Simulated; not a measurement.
## 1T-SrBr2 bilayer (AA) in a perpendicular field

What dipole does a perpendicular field induce in the 1T-SrBr2 bilayer (AA), and does the gap follow? A positive field points along +c.

Calculated with an electronic-structure code; plane-wave DFT, PBEsol-D3(BJ), built-in PAW, in the first sound run; inputs show where later runs differ.

## 1. Set-up

The cell holds 6 atoms: 4 Br and 2 Sr. Cell: a = 4.258 Å, b = 4.258 Å, c = 52.171 Å, α = 90.0°, β = 90.0°, γ = 120.0°. Regions: layer 1: 1T-SrBr2, 3 atoms (2 Br and 1 Sr); layer 2: 1T-SrBr2, 3 atoms (2 Br and 1 Sr). Vacuum lies along c.

## 2. Relaxation

The starting cell is a guess, so the in-plane lattice and the atoms are relaxed first, with the slab cut off from its images along the normal.

Contents of input.yaml:

```yaml
crystal:
  lattice:
    - [4.258265, 0.0, 0.0]
    - [-2.1291325, 3.687765666, 0.0]
    - [0.0, 0.0, 52.1712768451]
  atoms:
    - { symbol: Br, position: [0.6666666667, 0.3333333333, 0.3986868112] }
    - { symbol: Sr, position: [0.0, 0.0, 0.4340092975] }
    - { symbol: Br, position: [0.3333333333, 0.6666666667, 0.4693317837] }
    - { symbol: Br, position: [0.6666666667, 0.3333333333, 0.5306682163] }
    - { symbol: Sr, position: [0.0, 0.0, 0.5659907025] }
    - { symbol: Br, position: [0.3333333333, 0.6666666667, 0.6013131888] }
  periodic: [true, true, false]
kpoints:
  mp_grid: { grid: [12, 12, 1] }
hamiltonian:
  xc: pbesol
  dispersion: d3bj
scf:
  occupations: { method: fermi_dirac, width: 0.05 }
  convergence: { dr2_threshold: 1.0e-09 }
relax:
  f_tol: 0.004
  max_steps: 90
  cell: {}
output:
  write_potential: true
  write_density: true
  volumetric_format: npy
```

Launch:

```
$ dft run input.yaml --threads 4 --pin off --max-ram 6144MiB --backend cpu --events-out ev --progress --plain --runs-dir out
```

Numbers of over 12 decimals in the logs are rounded to 6 here.

The program printed:

```text
Warning: relax.cell: scf.convergence.dr2_threshold = 1e-9 eV is looser than the 1.41784498932e-10 eV advised for a relaxation that steers and ends on the stress (1e-10 eV for each atom of the cell: 6, times the square of relax.cell.stress_2d_tol = 0.05 N/m over 20.6 Å (the atoms' height at the walk's start and 5 Å past either face), 2.431e-2 GPa, over a crystal's default 0.05). What an SCF threshold leaves in a stress goes as its square root, and in the free energy as the threshold itself, and one threshold admits the most on a small cell: [figures from the program's tests cut] Set scf.convergence.dr2_threshold to 1.41784498932e-10 eV or tighter. [rest of the remark cut]
Engine: dft, x86_64-unknown-linux-gnu
Pseudopotentials: kind: paw
Pseudopotential: Br, paw, valence charge 7, recommended cutoff 420 eV (normal), Br.paw
Pseudopotential: Sr, paw, valence charge 10, recommended cutoff 420 eV (normal), Sr.paw
Functional definition: PBEsol
  exchange = pbesol_x
  correlation = pbesol_c
Crystal: 6 atoms, lattice volume = 819.271 Å³
Basis set: ecut = 420 eV, 15937 PW (Γ), exchange–correlation on 60×60×720 points (8 copies of the dense FFT grid, shifted against one another)
Bands: 30, of which v1, the nominal top of the filled ones, is band 24 counted from 1 (23 counted from 0)
Symmetry: 12 space group operations
Space group: P-3m1 (ITA 164), of the structure as read, at distance tolerance 9.4e-5 Å
k-points: 19 of 144
Non-local potential: Br, projectors of the file, l = 0: 2, l = 1: 2, l = 2: 2
Non-local potential: Sr, projectors of the file, l = 0: 3, l = 1: 2, l = 2: 2
PAW form: soft (Blöchl's): semilocal exchange-correlation on the pseudo side does not see the compensation charge
PAW frozen core: Br, regenerated for the run's functional, and the local potential with it (the file was generated under x = pbe(κ = 0.804, μ = 0.219515), c = pbe(β = 0.066725))
PAW frozen core: Sr, regenerated for the run's functional, and the local potential with it (the file was generated under x = pbe(κ = 0.804, μ = 0.219515), c = pbe(β = 0.066725))
PAW one-centre angular grid: Br, 110 points (default); XC on 64 Gauss nodes
PAW one-centre angular grid: Sr, 110 points (default); XC on 64 Gauss nodes
Initial density: superposition of atomic densities (neutral atoms: chi_scale 0, normalization atom), corrected by the library's trained network
Initial wavefunctions: pseudopotential atomic-orbital guess
Functional: x = pbesol(κ = 0.804, μ = 0.123457), c = pbesol(β = 0.046)
SCF iter   1: F=—  HF=-17943.674287 eV  |F-HF|=—  |Δ(HF+E_count)|=         —  Δρ=9.93e-4  dr2=1.79e-2  ethr=1.77e-3  ⟨swp⟩=26.5  Hψ=6336  notcnv=0
preconditioner: auto → Resta (q_TF=auto, 1.700 Å⁻¹)  ε∞=1.5  [insulator: Δε(μ)=4.451 eV  Ē_g=12.810 eV  σ=0.050 eV  W_gap=1.00  n_scr=28 (ndim 8)  ℏωp=8.6 eV  f_vac=0.726  D(μ)=0.00/eV (n_scr^D=0)  ε∞_Penn≈1.5  vacuum switching on, ρ_ref=1.2e-2 e/Å³]
SCF iter   2: F=—  HF=-17943.676180 eV  |F-HF|=—  |Δ(HF+E_count)|=   1.89e-3  Δρ=4.81e-4  dr2=2.85e-3  ethr=3.73e-5  ⟨swp⟩=3.7  Hψ=1605  notcnv=0  defer=36
SCF iter   3: F=—  HF=-17943.676347 eV  |F-HF|=—  |Δ(HF+E_count)|=   1.67e-4  Δρ=2.36e-4  dr2=6.70e-4  ethr=5.94e-6  ⟨swp⟩=2.9  Hψ=1071  notcnv=0  defer=36
SCF iter   4: F=—  HF=-17943.676627 eV  |F-HF|=—  |Δ(HF+E_count)|=   2.80e-4  Δρ=6.53e-5  dr2=4.92e-5  ethr=1.40e-6  ⟨swp⟩=2.6  Hψ=928  notcnv=0  defer=36
SCF iter   5: F=—  HF=-17943.676660 eV  |F-HF|=—  |Δ(HF+E_count)|=   3.35e-5  Δρ=2.06e-5  dr2=5.59e-6  ethr=1.03e-7  ⟨swp⟩=2.6  Hψ=946  notcnv=0  defer=36
SCF iter   6: F=—  HF=-17943.676659 eV  |F-HF|=—  |Δ(HF+E_count)|=   1.33e-6  Δρ=6.24e-6  dr2=2.05e-7  ethr=1.16e-8  ⟨swp⟩=2.6  Hψ=983  notcnv=0  defer=36
SCF iter   7: F=—  HF=-17943.676292 eV  |F-HF|=—  |Δ(HF+E_count)|=   3.66e-4  Δρ=9.25e-7  dr2=6.95e-9  ethr=4.26e-10  ⟨swp⟩=3.2  Hψ=1261  notcnv=0  defer=36
SCF iter   8: F=-17943.676292 eV  HF=-17943.676292 eV  |F-HF|=1.79e-9  |Δ(HF+E_count)|=   1.24e-8  Δρ=2.93e-7  dr2=5.91e-10  ethr=2.08e-12  ⟨swp⟩=12.8  Hψ=5295  notcnv=0
SCF 1 converged in 8 iterations: F = -17943.676292 eV  dr2 = 5.91e-10
  greatest PAW one-centre occupation: 0.987 electrons in one spin orbital (limit 2), on the Sr atom at site 4 (counted from 0), in its partial waves of l = 0
relax step   1: F+E_penalty+E_count = -17943.67629247 eV  Δ(F+E_penalty+E_count) = +0.000e0 eV  max|allowed force component| = 6.011e-1 eV/Å  Δτ_max = 0.0000 Å  P = -0.585 N/m  Ω = 819.271 Å³  fix = [c, alpha, beta]  reactions: c -0.000 N/m  (8 SCF iters, accepted)
Crystal: 6 atoms, lattice volume = 834.751 Å³
Basis set: ecut = 420 eV, 16213 PW (Γ), exchange–correlation on 60×60×720 points (8 copies of the dense FFT grid, shifted against one another)
Initial density: handed on by an earlier stage of this run
Initial wavefunctions: those handed on with the density
iter 1 solved again at ethr=3.49e-4 eV; its pass at ethr=3.10e-3 eV (dr2=1.67e-1 eV) is discarded
SCF iter   1: F=—  HF=-17943.942366 eV  |F-HF|=—  |Δ(HF+E_count)|=         —  Δρ=2.44e-3  dr2=1.98e-1  ethr=3.49e-4  ⟨swp⟩=2.6  Hψ=4936  notcnv=0
eigensolver tolerance schedule calibrated: the retry pair's looser diagonalisation under-reported the residual by θ = 0.15 (0.16/decade); ethr = c·dr2/N_el runs at the constant in force after the calibration composes with the one it found (an armed cap, an earlier calibration), c = 3.9e-2
preconditioner: auto → Resta (q_TF=auto, 1.695 Å⁻¹)  ε∞=1.4  [insulator: Δε(μ)=4.764 eV  Ē_g=13.011 eV  σ=0.050 eV  W_gap=1.00  n_scr=46 (ndim 8)  ℏωp=8.5 eV  f_vac=0.734  D(μ)=0.00/eV (n_scr^D=0)  ε∞_Penn≈1.4  vacuum switching on, ρ_ref=1.2e-2 e/Å³]
SCF iter   2: F=—  HF=-17943.889907 eV  |F-HF|=—  |Δ(HF+E_count)|=   5.25e-2  Δρ=9.92e-4  dr2=1.21e-2  ethr=1.60e-4  ⟨swp⟩=5.6  Hψ=1412  notcnv=0  defer=2
SCF iter   3: F=—  HF=-17943.887116 eV  |F-HF|=—  |Δ(HF+E_count)|=   2.79e-3  Δρ=4.40e-4  dr2=1.80e-3  ethr=9.80e-6  ⟨swp⟩=2.8  Hψ=1136  notcnv=0  defer=3
SCF iter   4: F=—  HF=-17943.886949 eV  |F-HF|=—  |Δ(HF+E_count)|=   1.67e-4  Δρ=1.01e-4  dr2=1.96e-4  ethr=1.46e-6  ⟨swp⟩=3.1  Hψ=1191  notcnv=0  defer=3
SCF iter   5: F=—  HF=-17943.886933 eV  |F-HF|=—  |Δ(HF+E_count)|=   1.53e-5  Δρ=3.74e-5  dr2=2.51e-5  ethr=1.59e-7  ⟨swp⟩=2.7  Hψ=1126  notcnv=0  defer=3
SCF iter   6: F=—  HF=-17943.886939 eV  |F-HF|=—  |Δ(HF+E_count)|=   5.79e-6  Δρ=1.05e-5  dr2=8.97e-7  ethr=2.03e-8  ⟨swp⟩=2.6  Hψ=1110  notcnv=0  defer=3
SCF iter   7: F=—  HF=-17943.886580 eV  |F-HF|=—  |Δ(HF+E_count)|=   3.59e-4  Δρ=2.53e-6  dr2=5.10e-8  ethr=7.26e-10  ⟨swp⟩=2.9  Hψ=1185  notcnv=0  defer=3
[...]
SCF iter   8: F=—  HF=-17943.939789 eV  |F-HF|=—  |Δ(HF+E_count)|=   1.07e-8  Δρ=7.92e-7  dr2=3.21e-9  ethr=9.46e-11  ⟨swp⟩=3.1  Hψ=1340  notcnv=0  defer=4
SCF iter   9: F=-17943.939789 eV  HF=-17943.939789 eV  |F-HF|=1.82e-10  |Δ(HF+E_count)|=   3.06e-9  Δρ=1.77e-7  dr2=2.42e-10  ethr=2.08e-12  ⟨swp⟩=11.7  Hψ=4774  notcnv=0
SCF 3 converged in 9 iterations: F = -17943.939789 eV  dr2 = 2.42e-10
relax step   3: F+E_penalty+E_count = -17943.93978938 eV  Δ(F+E_penalty+E_count) = -5.321e-2 eV  max|allowed force component| = 3.708e-2 eV/Å  Δτ_max = 0.1944 Å  P = +0.933 N/m  Ω = 850.935 Å³  energy of the carried Pulay correction = -4.992e-4 eV  fix = [c, alpha, beta]  reactions: c +0.000 N/m  (9 SCF iters, accepted)
[...]
relax step   4: F+E_penalty+E_count = -17943.97729741 eV  Δ(F+E_penalty+E_count) = -3.751e-2 eV  max|allowed force component| = 2.421e-2 eV/Å  Δτ_max = 0.1928 Å  P = +0.386 N/m  Ω = 871.985 Å³  energy of the carried Pulay correction = -8.207e-4 eV  fix = [c, alpha, beta]  reactions: c +0.000 N/m  (8 SCF iters, accepted)
[...]
relax step   5: F+E_penalty+E_count = -17943.98617369 eV  Δ(F+E_penalty+E_count) = -8.876e-3 eV  max|allowed force component| = 2.982e-2 eV/Å  Δτ_max = 0.1642 Å  P = +0.061 N/m  Ω = 893.016 Å³  energy of the carried Pulay correction = -1.134e-3 eV  fix = [c, alpha, beta]  reactions: c +0.000 N/m  (9 SCF iters, accepted)
[...]
relax step   6: F+E_penalty+E_count = -17943.98708279 eV  Δ(F+E_penalty+E_count) = -9.091e-4 eV  max|allowed force component| = 1.050e-2 eV/Å  Δτ_max = 0.0364 Å  P = +0.026 N/m  Ω = 895.148 Å³  energy of the carried Pulay correction = -1.165e-3 eV  fix = [c, alpha, beta]  reactions: c +0.000 N/m  (7 SCF iters, accepted)
[...]
relax step   7: F+E_penalty+E_count = -17943.98710606 eV  Δ(F+E_penalty+E_count) = -2.327e-5 eV  max|allowed force component| = 5.232e-3 eV/Å  Δτ_max = 0.0053 Å  P = -0.025 N/m  Ω = 895.379 Å³  energy of the carried Pulay correction = -1.169e-3 eV  fix = [c, alpha, beta]  reactions: c -0.000 N/m  (6 SCF iters, accepted)
[...]
relax step   8: F+E_penalty+E_count = -17943.98712058 eV  Δ(F+E_penalty+E_count) = -1.453e-5 eV  max|allowed force component| = 1.436e-4 eV/Å  Δτ_max = 0.0016 Å  P = -0.000 N/m  Ω = 895.222 Å³  energy of the carried Pulay correction = -1.167e-3 eV  fix = [c, alpha, beta]  reactions: c -0.000 N/m  (6 SCF iters, accepted)
Initial wavefunctions: pseudopotential atomic-orbital guess (no wavefunctions were taken with the density)
iter 1 solved again at ethr=1.31e-7 eV; its pass at ethr=3.10e-3 eV (dr2=6.30e-5 eV) is discarded
SCF iter   1: F=—  HF=-17943.987983 eV  |F-HF|=—  |Δ(HF+E_count)|=         —  Δρ=3.00e-5  dr2=1.09e-6  ethr=1.31e-7  ⟨swp⟩=7.7  Hψ=9354  notcnv=0  defer=1
preconditioner: auto → Resta (q_TF=auto, 1.675 Å⁻¹)  ε∞=1.4  [insulator: Δε(μ)=4.743 eV  Ē_g=13.060 eV  σ=0.050 eV  W_gap=1.00  n_scr=68 (ndim 8)  ℏωp=8.2 eV  f_vac=0.754  D(μ)=0.00/eV (n_scr^D=0)  ε∞_Penn≈1.4  vacuum switching on, ρ_ref=1.2e-2 e/Å³]
SCF iter   2: F=—  HF=-17943.988206 eV  |F-HF|=—  |Δ(HF+E_count)|=   2.23e-4  Δρ=1.54e-5  dr2=2.67e-7  ethr=2.27e-9  ⟨swp⟩=3.0  Hψ=1282  notcnv=0
SCF iter   3: F=—  HF=-17943.988208 eV  |F-HF|=—  |Δ(HF+E_count)|=   2.04e-6  Δρ=7.32e-7  dr2=3.38e-9  ethr=5.56e-10  ⟨swp⟩=2.2  Hψ=951  notcnv=0
SCF iter   4: F=-17943.988208 eV  HF=-17943.988208 eV  |F-HF|=1.60e-10  |Δ(HF+E_count)|=   6.71e-9  Δρ=1.62e-7  dr2=8.50e-11  ethr=2.08e-12  ⟨swp⟩=29.5  Hψ=6248  notcnv=0
SCF 9 converged in 4 iterations: F = -17943.988208 eV  dr2 = 8.50e-11
relax step   9: F+E_penalty+E_count = -17943.98820762 eV  Δ(F+E_penalty+E_count) = -1.087e-3 eV  max|allowed force component| = 3.057e-4 eV/Å  Δτ_max = 0.0000 Å  P = -0.002 N/m  Ω = 895.222 Å³  fix = [c, alpha, beta]  reactions: c -0.000 N/m  stress off target by 2.24e-3 N/m on what of the cell is left free  SCF on the basis re-selected at this cell (its energy is not comparable with the rows above)  (4 SCF iters)
basis re-selected at this cell: Δ(F+E_penalty+E_count) = -1.087e-3 eV, ΔP = -0.002 N/m vs the last step (what re-selecting the basis moved, of the pressure what is left beyond the Pulay correction that the steps carried, after the strain that the cell walked since its last selection, with what the two solves' SCF thresholds leave and, on support functions, any second-order correction that the steps lacked; it is no m [...]
WARN: The output density's exchange-correlation potential varies sharply where the density is thin. Do not read a vacuum level from v_tot or v_xc, or from such a field of the output density. On a cell that repeats whose density bears no net charge and no dipole along the vacuum's axis use v_es (v_loc + v_h of the components); under efield.dipole_correction with no amplitude use v_es + v_field, which holds any externa [...]
SCF converged after 4 iterations
Free energy (F): -17943.988208 eV
Harris-Foulkes:  -17943.988208 eV  (|F-HF|=1.60e-10)
Internal energy: -17943.988208 eV  (E = F + TS)
E sigma→0 (E₀):  -17943.988208 eV
Fermi energy:    -4.925669 eV
--- Per-component energies (eV) ---
  E_band       = -788.849112
  E_kinetic    = 1027.220985
  E_local      = -115201.856492  (includes V_loc(G=0)·N_el)
  E_nonlocal   = 689.663157
  E_hartree    = 56783.858373
  E_xc         = -1392.084756
  E_vxc        = -741.612902  (∫ρ·V_xc dr)
  E_paw        = -14100.357077  (= ΣΔE_a)
  E_vpaw       = -129.981089  (= ΣTr[D̂ρ^β])
  E_aug_tail   = -0.000004  (compensation charges beyond the density's cutoff)
  E_ewald      = 54250.038405
  E_disp       = -1.108574  (pairwise vdW)
  E_core_change = 0.637776  (= ΣΔE_core)
  E_smearing   = -0.000000  (= −TS)
  E_closure    = 0.000000  (closes the sum)
  Σ components = -17943.988208   (vs F -17943.988208, Δ=0.00e0)
--- Forces (eV/Å), atoms counted from 1 ---
  atom   1  Br     0.00000000    -0.00000000     0.00030574
  atom   2  Sr    -0.00000000     0.00000000     0.00010275
  atom   3  Br    -0.00000000     0.00000000    -0.00011296
  atom   4  Br     0.00000000    -0.00000000     0.00011296
  atom   5  Sr     0.00000000    -0.00000000    -0.00010275
  atom   6  Br    -0.00000000     0.00000000    -0.00030574
  max |Σ_I F_I| component: 0.00e0 eV/Å
--- 2D stress c σ (N/m, compression-positive) ---
       -0.002245       0.000000       0.000000
        0.000000      -0.002245       0.000000
        0.000000       0.000000      -0.000000
  P = ½ c Tr σ = -0.0022 N/m
--- Band table (eV; the first three rows and the last of 19) ---
  k-point 0: bands = [... 20 lower, -7.7139, -7.5996, -7.5996, -7.3701, -2.6035, -1.9989 (-1.9989°), -1.4726, -1.4726, ... 2 higher]
  k-point 1: bands = [... 20 lower, -7.7472, -7.6812, -7.6228, -7.3468, -2.4131, -1.8732 (-1.8732°), -1.5734 (-1.5734°), -1.5229, ... 2 higher]
  k-point 2: bands = [... 20 lower, -7.8319, -7.6868, -7.6481, -7.3680, -2.0669, -1.8346, -1.6290 (-1.6290°), -1.3787 (-1.3787°), ... 2 higher]
  k-point 18: bands = [... 20 lower, -8.1173, -7.9182, -7.8560, -7.8560, -1.4078, -1.0876, -1.0876, -0.9414, ... 2 higher]
  ° read free of the cell's end (the report's vacuum.weakly_bound_levels)
--- Relaxed structure (8 steps of the walk, 8 accepted, 1 SCFs on fresh bases) ---
  F+E_penalty+E_count = -17943.98820762 eV   max|allowed force component| = 3.057e-4 eV/Å   (the final SCF, on the basis selected at the relaxed cell)
  cell:  # Å, volume = 895.2223 Å³
    - [4.451275, 0, 0]
    - [-2.225637, 3.854917, 0]
    - [0, 0, 52.1712768451]
  atoms:
    - { symbol: Br, position: [0.666667, 0.333333, 0.412626] }
    - { symbol: Sr, position: [7.97789357377012e-18, 0, 0.442807] }
    - { symbol: Br, position: [0.333333, 0.666667, 0.472789] }
    - { symbol: Br, position: [0.666667, 0.333333, 0.527211] }
    - { symbol: Sr, position: [-7.97789357377012e-18, 0, 0.557193] }
    - { symbol: Br, position: [0.333333, 0.666667, 0.587374] }
```

It took 70 s on 4 threads of AMD EPYC 7R13 (Zen 3), shared host; peak memory 1.5 GiB.

Relaxation path:

```
step  energy less that of the first step (eV)  largest force component (eV/Å)  volume (Å³)
   1                                   0.0000                          0.6011       819.27
   2                                  -0.2103                          0.0553       834.75
   3                                  -0.2635                          0.0371       850.93
   4                                  -0.3010                          0.0242       871.98
   5                                  -0.3099                          0.0298       893.02
   6                                  -0.3108                          0.0105       895.15
   7                                  -0.3108                          0.0052       895.38
   8                                  -0.3108                          0.0001       895.22
  9*                                  -0.3119                          0.0003       895.22
```

Relaxation steps marked * repeat the geometry before them on a plane-wave basis chosen anew for their cell, so energy and pressure can jump there.

Forces are held to the 12 operations that the run works with; a distortion that breaks them can't arise in this run.

```
cell as run  before  after  change
      a (Å)   4.258  4.451  +4.5 %
      b (Å)   4.258  4.451  +4.5 %
```

The atoms that moved most (Å, along periodic axes as changes of fractional coordinates times the final cell, across vacuum about the mean position):

| atom | dx | dy | dz | length |
| --- | --- | --- | --- | --- |
| Br6 | 0.000 | 0.000 | -0.727 | 0.727 |
| Br1 | 0.000 | 0.000 | 0.727 | 0.727 |
| Sr2 | 0.000 | 0.000 | 0.459 | 0.459 |
| Sr5 | 0.000 | 0.000 | -0.459 | 0.459 |
| Br3 | 0.000 | 0.000 | 0.180 | 0.180 |
| Br4 | 0.000 | 0.000 | -0.180 | 0.180 |

Final coordinates:

```xyz
6
Lattice="4.4513 0.0000 0.0000 -2.2256 3.8549 0.0000 0.0000 0.0000 52.1713" Properties=species:S:1:pos:R:3
Br    2.2256    1.2850   21.5272
Sr    0.0000    0.0000   23.1018
Br    0.0000    2.5699   24.6660
Br    2.2256    1.2850   27.5053
Sr    0.0000    0.0000   29.0695
Br    0.0000    2.5699   30.6440
```

Numbers from this step:

```yaml
gap_on_the_k_mesh: 4.743 eV
```

The lattice constant a goes from 4.258 to 4.451 Å.

[end of part 1 of 3]

[Logs are printed without paths, hosts, clocks, repeated set-up lines and the standing remarks that a program may print on its own settings, such as how far it seeks lower states.]

[Hosts, paths, dates, database ids (printed as entryN), source tags and the programs' standing remarks are cut or masked in the printed files.]

[Maps of the electrostatic potential energy from the program leave out the sawtooth potential of an applied field or a dipole correction, so their vacuum need not be flat; planar profiles and work functions include it.]
